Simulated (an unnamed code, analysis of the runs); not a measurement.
# Scatterers in a linear Tc chain, part 3 of 7

Aim: how strongly do single defects scatter electrons in this chain?

unnamed code; DFT PBEsol, plane waves, PAW; relaxation of a chain's period (the session's first sound run).

So far. Step 3 (The perfect wire): At the computed energy nearest the Fermi level there are 6 channels a spin, and the thermal average gives 6.00 G₀. Step 4 (Relaxation of the scattering region, spin none, defect …): The largest force component on a free atom ends at 0.005 eV/Å, under the limit of 0.03. The first C ends nearest to C at 1.25 Å and Tc at 1.97 Å.

## 5. Transmission, spin none, defect CC set into the chain

This step: DFT PBEsol, plane waves, PAW; transmission of a junction in a chain (unnamed code).

The cell is now read as a scatterer between two semi-infinite leads, named by two sites one period apart. The scattering states in its self-consistent potential are matched to the leads' states at each energy. One point across is taken, as for a wire in vacuum.

Contents of input.yaml:

```yaml
crystal:
  lattice:
    - [7.5, 0.0, 0.0]
    - [0.0, 7.5, 0.0]
    - [0.0, 0.0, 28.5232896595]
  atoms:
    - { symbol: Tc, position: [0.5, 0.5, 0.0] }
    - { symbol: Tc, position: [0.5, 0.5, 0.075232351] }
    - { symbol: Tc, position: [0.5, 0.5, 0.150464702] }
    - { symbol: Tc, position: [0.5, 0.5, 0.225697053] }
    - { symbol: Tc, position: [0.5, 0.5, 0.2972580949] }
    - { symbol: Tc, position: [0.5, 0.5, 0.3776504471] }
    - { symbol: Tc, position: [0.5, 0.5, 0.4460688906] }
    - { symbol: Tc, position: [0.5, 0.5, 0.6278499009] }
    - { symbol: Tc, position: [0.5, 0.5, 0.6966566764] }
    - { symbol: Tc, position: [0.5, 0.5, 0.774302947] }
    - { symbol: Tc, position: [0.5, 0.5, 0.849535298] }
    - { symbol: Tc, position: [0.5, 0.5, 0.924767649] }
    - { symbol: C, position: [0.5, 0.5, 0.5151267561] }
    - { symbol: C, position: [0.5, 0.5, 0.5589525704] }
kpoints:
  mp_grid: { grid: [1, 1, 5] }
scf:
  occupations: { method: fermi_dirac, width: 0.05 }
hamiltonian:
  xc: pbesol
output:
  transmission:
    e_range: [-2, 2]
    de: 0.035
    kmesh: [1, 1]
    reduced_basis: true
    leads: [[11, 0]]
  dos: { projected: true, e_range: [-4, 3] }
  write_potential: true
  write_density: true
  volumetric_format: npy
  elf: true
```

Command:

```sh
> dft run input.yaml --threads 4 --pin off --max-ram 8192MiB --backend cpu --events-out ev --progress --plain --runs-dir out
```

Numbers of over 12 decimals in the logs are rounded to 6 here.

Output:

```text
[...]
Crystal: 14 atoms, lattice volume = 1604.435 Å³
Basis set: ecut = 500 eV, 40865 PW (Γ)
Bands: 113, of which v1, the nominal top of the filled ones, is band 94 counted from 1 (93 counted from 0)
Symmetry: 8 space group operations
[...]
k-points: 3 of 5 (time reversal used)
[...]
SCF iter   1: F=—  HF=-64500.703417 eV  |F-HF|=—  |Δ(HF+E_count)|=         —  Δρ=4.08e-2  dr2=6.62e1  ethr=3.10e-3  ⟨swp⟩=6.0  Hψ=1345  notcnv=0
[...]
SCF iter  16: F=-64485.431221 eV  HF=-64485.431221 eV  |F-HF|=1.59e-8  |Δ(HF+E_count)|=   2.36e-9  Δρ=6.81e-7  dr2=2.02e-8  ethr=5.32e-11  ⟨swp⟩=4.3  Hψ=765  notcnv=0
SCF 1 converged in 16 iterations: F = -64485.431221 eV  dr2 = 2.02e-8
[...]
transmission: 39 of 234 steps passed
transmission: 78 of 234 steps passed
[...]
transmission: 234 of 234 steps passed
WARN: The output density's exchange-correlation potential varies sharply where the density is thin. Do not read a vacuum level from v_tot or v_xc, or from such a field of the output density. On a cell that repeats whose density bears no net charge and no dipole along the vacuum's axis use v_es (v_loc + v_h of the components); under efield.dipole_correction with no amplitude use v_es + v_field, which holds any externa [...]
SCF converged after 16 iterations
Free energy (F): -64485.431221 eV
[...]
Internal energy: -64485.146976 eV  (E = F + TS)
E sigma→0 (E₀):  -64485.289099 eV
Entropy (-TS):   -0.284245 eV (-20.303 meV/atom)
Fermi energy:    -1.700386 eV
[...]
--- Band table (eV) ---
  k-point 0: bands = [... 90 lower, -1.9478, -1.8392, -1.8392, -1.8298, -1.7040, -1.6997, -1.5004, -1.4970, ... 15 higher]
  k-point 1: bands = [... 90 lower, -1.9474, -1.8275, -1.7417, -1.7417, -1.7050, -1.7005, -1.5176, -1.4995, ... 15 higher]
  k-point 2: bands = [... 90 lower, -1.9467, -1.8237, -1.7064, -1.7018, -1.5749, -1.5654, -1.5654, -1.4980, ... 15 higher]
--- Transmission ---
  basis      : 593 plane waves across, 39 finite elements along
  points     : 1, standing for a mesh of 1 x 1
[...]
crystal 0  : Tc1, at the sites [11, 0], period 2.1459 Å, over 15.02 Å; its Hamiltonian steps by up to 21.5 meV
[...]
filled         : 1.4 meV over the level at which it is neutral
    channels       : 6.000000e0 a spin
[...]
junction   : crystal 0 to crystal 0, 0.53 to 26.91 Å
    transmission   : 6.136908e-1 a spin
    error estimate : 6.618634e-5 a spin from the reduction of the transverse basis, at the most 3.713226e-4 at 1.955000 eV
    conductance    : 8.5162e13 S/m² at 300 K (8.5232e13 on every other energy)
    error estimate : 0.1 % from the energy spacing and 0.0 % from band edges of the leads and from resonances (wavevectors taken as independent; lower de), 0.0 % from the reduction of the transverse basis, 5.1 % from the steps of its leads' Hamiltonians or their offsets (lay more layers), 0.2 % from the distance to neutral
    resistance     : 1.0532e-2 Ω µm² beyond half of each lead's own
```

Run time: 31 s. Hardware: 4 threads of AMD EPYC 9R45, shared host; peak memory 3.3 GiB.

Numbers from this step:

* energy at zero smearing: -64485.2891 eV
* transmission at the energy nearest the Fermi level, one spin: 0.6137
* step of the lead's Hamiltonian: 21.5 meV
* conductance of the junction: 0.6183 G₀

The transmission, one spin by energy, zero at the Fermi level:

```tsv
energy (eV)	transmission, one spin
-2.00	0.738
-1.90	0.455
-1.79	0.296
-1.69	0.220
-1.58	0.223
-1.48	0.218
-1.37	0.215
-1.23	0.215
-1.12	0.220
-1.02	0.229
-0.92	0.243
-0.81	0.262
-0.70	0.286
-0.60	0.315
-0.49	0.350
-0.39	0.392
-0.28	0.441
-0.18	0.498
-0.07	0.564
-0.01	0.614
0.07	0.667
0.17	0.753
0.28	0.846
0.38	0.942
0.48	1.04
0.59	1.12
0.69	1.20
0.80	1.26
0.91	1.30
1.01	1.33
1.11	1.35
1.22	1.36
1.36	1.36
1.47	1.37
1.57	1.37
1.68	1.38
1.78	1.39
1.89	1.41
1.99	1.43
```

Open channels of the lead, one spin against energy, zero at the Fermi level:

```tsv
energy (eV)	open channels of the lead, one spin
-2.000	3
-1.790	3
-1.615	3
-1.405	6
-1.195	6
-0.985	6
-0.810	6
-0.600	6
-0.390	6
-0.215	6
-0.005	6
0.205	6
0.415	6
0.590	6
0.800	6
1.010	4
1.185	4
1.395	4
1.605	4
1.815	4
```

Projected DOS an atom over height of the atomic layer and energy from the Fermi level. Layers: Tc Tc Tc Tc Tc Tc Tc C C Tc Tc Tc Tc Tc (hydrogen named only where alone); broadened by a Gaussian of 0.15 eV, since few k-points sample the long cell.

Values in states/eV, 22 rows by 14 columns, each cell a mean:
```
1.04 1.04 1.01 0.89 0.58 1.62 1.33 0.38 0.36 1.10 1.43 0.54 0.90 1.13
0.65 0.71 0.95 0.78 0.38 0.99 0.98 0.18 0.21 0.71 0.79 0.38 0.84 0.94
1.84 1.98 2.27 2.18 1.48 1.10 1.31 0.17 0.25 1.15 1.05 1.59 2.25 2.06
2.37 2.34 2.55 3.06 2.83 1.82 1.76 0.17 0.24 1.96 2.22 3.10 2.97 2.47
2.13 2.02 1.57 1.66 2.09 2.56 2.26 0.12 0.14 2.40 2.64 1.93 1.65 1.86
2.31 2.67 1.82 2.46 1.90 3.19 3.75 0.25 0.26 3.36 2.48 1.79 2.96 1.83
2.16 2.28 1.91 2.10 2.70 1.76 3.06 0.18 0.19 3.22 1.34 3.13 2.26 1.84
1.49 1.14 2.34 0.57 1.92 0.56 1.00 0.07 0.08 1.36 0.56 2.48 0.76 2.00
2.04 1.34 3.18 0.32 1.95 0.39 0.46 0.13 0.13 0.84 0.48 2.73 1.01 2.50
2.25 3.09 2.29 1.09 2.47 0.38 0.73 0.26 0.20 1.13 0.34 3.17 2.78 2.00
3.21 3.48 2.11 2.94 2.82 0.84 1.01 0.17 0.14 1.23 0.80 2.82 4.16 3.01
3.37 2.86 3.04 4.65 2.57 2.07 1.75 0.06 0.04 1.87 2.65 1.58 2.93 3.71
1.83 1.79 2.45 2.87 2.52 5.47 3.67 0.27 0.23 3.60 5.90 1.89 1.48 1.87
1.19 0.79 1.56 0.83 1.59 3.03 2.21 0.87 0.74 1.67 2.31 1.51 0.91 1.05
0.73 0.57 0.84 0.40 0.68 1.06 0.92 1.01 0.93 0.75 0.86 0.79 0.61 0.65
0.34 0.51 0.49 0.36 0.36 0.99 0.42 2.19 2.29 0.37 0.91 0.47 0.36 0.60
0.29 0.39 0.55 0.23 0.35 0.84 0.32 1.84 1.90 0.31 0.77 0.46 0.26 0.60
0.47 0.84 0.34 0.40 0.47 0.48 0.35 0.55 0.53 0.38 0.42 0.51 0.81 0.33
1.02 1.91 0.26 0.84 0.98 0.18 0.37 0.40 0.45 0.54 0.18 1.08 1.83 0.20
0.61 0.86 0.15 0.48 0.57 0.15 0.20 0.27 0.35 0.24 0.20 0.66 0.78 0.18
0.94 0.48 0.57 1.35 0.77 0.48 0.60 0.31 0.38 0.41 0.52 0.63 1.14 1.23
1.11 0.29 0.85 2.03 0.88 0.55 0.86 0.31 0.32 0.56 0.52 0.51 1.64 1.98
```
Columns: height of the atomic layer (Å) from 0 to 26.4 (not evenly spaced); rows upwards: energy from the Fermi level (eV) from -3.98 to 1.47.

Valence density in the ca plane at fractional y = 0.500, with atoms of Tc and C within 0.2 Å of it. It is the smooth field of the valence electrons, not physical close to the nuclei.

Ten even steps from '0' (0.0 e/Å³) to '9' (7.2 e/Å³), each cell a mean:
```
00000000000000000000000000000000000000000000
00000000000000000000000000000000000000000000
00000000000000000000000000000000000000000000
00000000000000000000000000000000000000000000
00000000000000000000000000000000000000000000
00000000000000000000000000000000000000000000
00000000000000000000000000000000000000000000
01210001210001210012200000000000012100121000
15862137851015862147731111111110278511586211
38994259982138994279961122332221499833899412
27983149972127983269951122222211399722798312
13431013420013431124410001111100134211243100
00000000000000000000000000000000000000000000
00000000000000000000000000000000000000000000
00000000000000000000000000000000000000000000
00000000000000000000000000000000000000000000
00000000000000000000000000000000000000000000
00000000000000000000000000000000000000000000
00000000000000000000000000000000000000000000
00000000000000000000000000000000000000000000
```
Columns run along c (16.0 Å, from fractional 0.20 to 0.76 of the cell), rows up along a (7.5 Å). Atoms in or near the plane, at fractional coordinates: Tc at (0.23, 0.50), Tc at (0.30, 0.50), Tc at (0.38, 0.50), Tc at (0.45, 0.50), Tc at (0.63, 0.50), Tc at (0.70, 0.50), C at (0.52, 0.50), C at (0.56, 0.50).

ELF in the ca plane at fractional y = 0.500, with atoms of Tc and C within 0.2 Å of it. It is the smooth field of the valence electrons, not physical close to the nuclei.

Values, 11 rows by 16 columns, each cell a mean:
```
0.02 0.03 0.06 0.04 0.02 0.03 0.04 0.03 0.00 0.00 0.00 0.01 0.04 0.04 0.02 0.02
0.08 0.10 0.14 0.11 0.09 0.11 0.14 0.07 0.02 0.01 0.01 0.03 0.10 0.14 0.09 0.10
0.19 0.24 0.27 0.21 0.23 0.21 0.31 0.13 0.10 0.14 0.13 0.09 0.19 0.32 0.18 0.25
0.24 0.28 0.29 0.25 0.28 0.25 0.35 0.20 0.35 0.49 0.50 0.24 0.24 0.36 0.22 0.31
0.53 0.49 0.51 0.52 0.42 0.60 0.44 0.59 0.58 0.69 0.68 0.49 0.63 0.41 0.62 0.36
0.54 0.53 0.53 0.54 0.51 0.54 0.52 0.54 0.62 0.52 0.47 0.60 0.55 0.52 0.54 0.45
0.43 0.42 0.43 0.42 0.35 0.50 0.39 0.48 0.54 0.70 0.70 0.41 0.53 0.36 0.51 0.32
0.22 0.27 0.29 0.23 0.27 0.23 0.36 0.16 0.26 0.37 0.37 0.19 0.21 0.37 0.19 0.31
0.16 0.20 0.24 0.18 0.19 0.19 0.27 0.11 0.06 0.08 0.07 0.06 0.16 0.27 0.16 0.21
0.05 0.07 0.11 0.08 0.06 0.08 0.10 0.05 0.01 0.01 0.01 0.02 0.08 0.10 0.06 0.07
0.01 0.02 0.05 0.03 0.01 0.02 0.03 0.02 0.00 0.00 0.00 0.00 0.03 0.02 0.01 0.01
```
Columns run along c (16.0 Å, from fractional 0.20 to 0.76 of the cell), rows up along a (7.5 Å). Atoms in or near the plane, at fractional coordinates: Tc at (0.23, 0.50), Tc at (0.30, 0.50), Tc at (0.38, 0.50), Tc at (0.45, 0.50), Tc at (0.63, 0.50), Tc at (0.70, 0.50), C at (0.52, 0.50), C at (0.56, 0.50).

Electrostatic potential energy in the ca plane at fractional y = 0.500, with atoms of Tc and C within 0.2 Å of it. With pseudopotentials it is smooth inside the atoms' cores, unlike the true potential.

Values in eV, 11 rows by 16 columns, each cell a mean:
```
   3    3    3    3    3    3    3    3    3    3    3    3    3    3    3    3
   3    3    3    3    3    3    3    3    3    3    3    3    3    3    3    3
   2    2    2    2    2    2    2    2    3    3    3    3    2    2    2    3
  -3   -3   -3   -3   -1   -4   -2   -4    1    2    2    0   -4   -2   -4   -1
 -47  -41  -43  -43  -23  -62  -29  -60  -10  -21  -24  -14  -67  -23  -66  -14
 -85  -76  -80  -79  -47 -110  -58 -106  -25  -57  -62  -31 -118  -48 -116  -27
 -26  -23  -25  -24  -13  -35  -17  -34   -5   -8  -10   -8  -38  -13  -37   -8
   0    0    0    0    0   -1    0   -1    2    3    3    1   -1    0   -1    1
   3    3    3    3    3    2    3    2    3    3    3    3    2    3    3    3
   3    3    3    3    3    3    3    3    3    3    3    3    3    3    3    3
   3    3    3    3    3    3    3    3    3    3    3    3    3    3    3    3
```
Columns run along c (16.0 Å, from fractional 0.20 to 0.76 of the cell; values clipped at the 3rd and 97th percentile), rows up along a (7.5 Å). Atoms in or near the plane, at fractional coordinates: Tc at (0.23, 0.50), Tc at (0.30, 0.50), Tc at (0.38, 0.50), Tc at (0.45, 0.50), Tc at (0.63, 0.50), Tc at (0.70, 0.50), C at (0.52, 0.50), C at (0.56, 0.50).

By hand: the program gives 8.5162 × 10^13 S/m² over the cell's cross-section of 56.25 Å² = 5.625 × 10^-19 m², so one cell conducts 4.790 × 10^-5 S. Divided by G0 = 2e²/h = 7.748 × 10^-5 S this is 0.618 G0, a resistance of 20.9 kΩ.

The conductance is 0.618 G₀, with 6 channels a spin open in the lead. The lead's Hamiltonian steps by 21.5 meV, which the program lets pass, though it counts in the error estimate. The largest term of the program's error estimate is 5 %.

## 6. Landauer integrals

This step: Landauer integrals over the computed T(E), interpolated linearly between its energies (analysis of the runs above).

Conductance and thermopower are moments of T(E) over the thermal window; sliding the window along E stands for a gate that leaves T(E) rigid.

This step gave:

| Property | Result |
| --- | --- |
| conductance at 300 K, interpolated from T(E) | 0.6183 G₀ |
| thermopower at 300 K | -8.723 μV/K |
| Lorenz number over L0 | 1.001 |

T(E) held rigid; rough near sharp steps of T(E). Table of conductance at 300 K by shift of the leads' level:

shift of the leads' level (eV), conductance at 300 K (G₀) and a bar from the least value:
```
    -1.65       0.21 
    -1.55       0.22 
    -1.40       0.22 
    -1.30       0.21 
    -1.20       0.22 
    -1.10       0.22 
    -0.95       0.24 #
    -0.85       0.25 #
    -0.75       0.28 ##
    -0.65       0.30 ##
    -0.50       0.35 ###
    -0.40       0.39 ####
    -0.30       0.43 ######
    -0.15       0.52 ########
    -0.05       0.58 #########
     0.05       0.66 ###########
     0.15       0.74 #############
     0.30       0.87 #################
     0.40       0.96 ###################
     0.50       1.05 #####################
     0.65       1.17 ########################
     0.75       1.23 ##########################
     0.85       1.28 ###########################
     0.95       1.31 ############################
     1.10       1.35 #############################
     1.20       1.36 #############################
     1.30       1.36 ##############################
     1.40       1.37 ##############################
     1.55       1.37 ##############################
     1.65       1.38 ##############################
```

T(E) held rigid; rough near sharp steps of T(E). Thermopower at 300 K against shift of the leads' level:

shift of the leads' level (eV), thermopower at 300 K (μV/K) and a bar from the least value:
```
    -1.65       7.39 ##############################
    -1.55      -1.66 #############
    -1.45       0.90 ##################
    -1.40       0.77 ##################
    -1.30      -0.05 ################
    -1.20      -1.25 ##############
    -1.10      -2.56 ###########
    -1.05      -3.20 ##########
    -0.95      -4.36 ########
    -0.85      -5.34 ######
    -0.75      -6.15 #####
    -0.65      -6.81 ####
    -0.60      -7.10 ###
    -0.50      -7.59 ##
    -0.40      -8.00 #
    -0.30      -8.33 #
    -0.20      -8.58 
    -0.15      -8.67 
    -0.05      -8.75 
     0.05      -8.65 
     0.15      -8.37 #
     0.20      -8.16 #
     0.30      -7.61 ##
     0.40      -6.87 ###
     0.50      -5.96 #####
     0.60      -4.94 #######
     0.65      -4.41 ########
     0.75      -3.37 ##########
     0.85      -2.42 ############
     0.95      -1.62 #############
     1.05      -1.00 ##############
     1.10      -0.76 ###############
     1.20      -0.43 ###############
     1.30      -0.25 ################
     1.40      -0.21 ################
     1.45      -0.23 ################
     1.55      -0.32 ################
     1.65      -0.47 ###############
```

The two levels move by half the bias each and T(E) is held rigid. The current from the zero-bias T(E) by bias:

```tsv
bias (V)	current from the zero-bias T(E) (μA)
0.000	0
0.100	4.79
0.200	9.60
0.300	14.4
0.400	19.3
0.500	24.3
0.600	29.3
0.700	34.4
0.800	39.5
0.900	44.8
1.000	50.2
1.100	55.6
1.200	61.2
1.300	66.8
1.400	72.6
1.500	78.4
1.600	84.2
1.700	90.1
1.800	96.1
1.900	102
2.000	108
```

By hand, Mott's formula: S = −(π²k²T/3e) d ln T/dE, and π²k²T/3e = 7.33 μV/K × eV at 300 K. The computed T is 0.564 at -0.075 eV and 0.667 at +0.065 eV, so d ln T/dE ≈ 1.19 per eV and S ≈ -8.75 μV/K, against -8.72 from the integrals.

The thermopower is -8.72 μV/K. The Lorenz ratio is 1.00, where the Wiedemann-Franz law gives 1. Moving the level by up to 0.1 eV either way gives -8.7 to -8.5 μV/K.

(Continued in part 4 of 7.)

[Logs are printed without paths, hosts, clocks, repeated set-up lines and the standing remarks that a program may print on its own settings, such as how far it seeks lower states.]

[Hosts, paths, dates, database ids (printed as entryN), source tags and the programs' standing remarks are cut or masked in the printed files.]
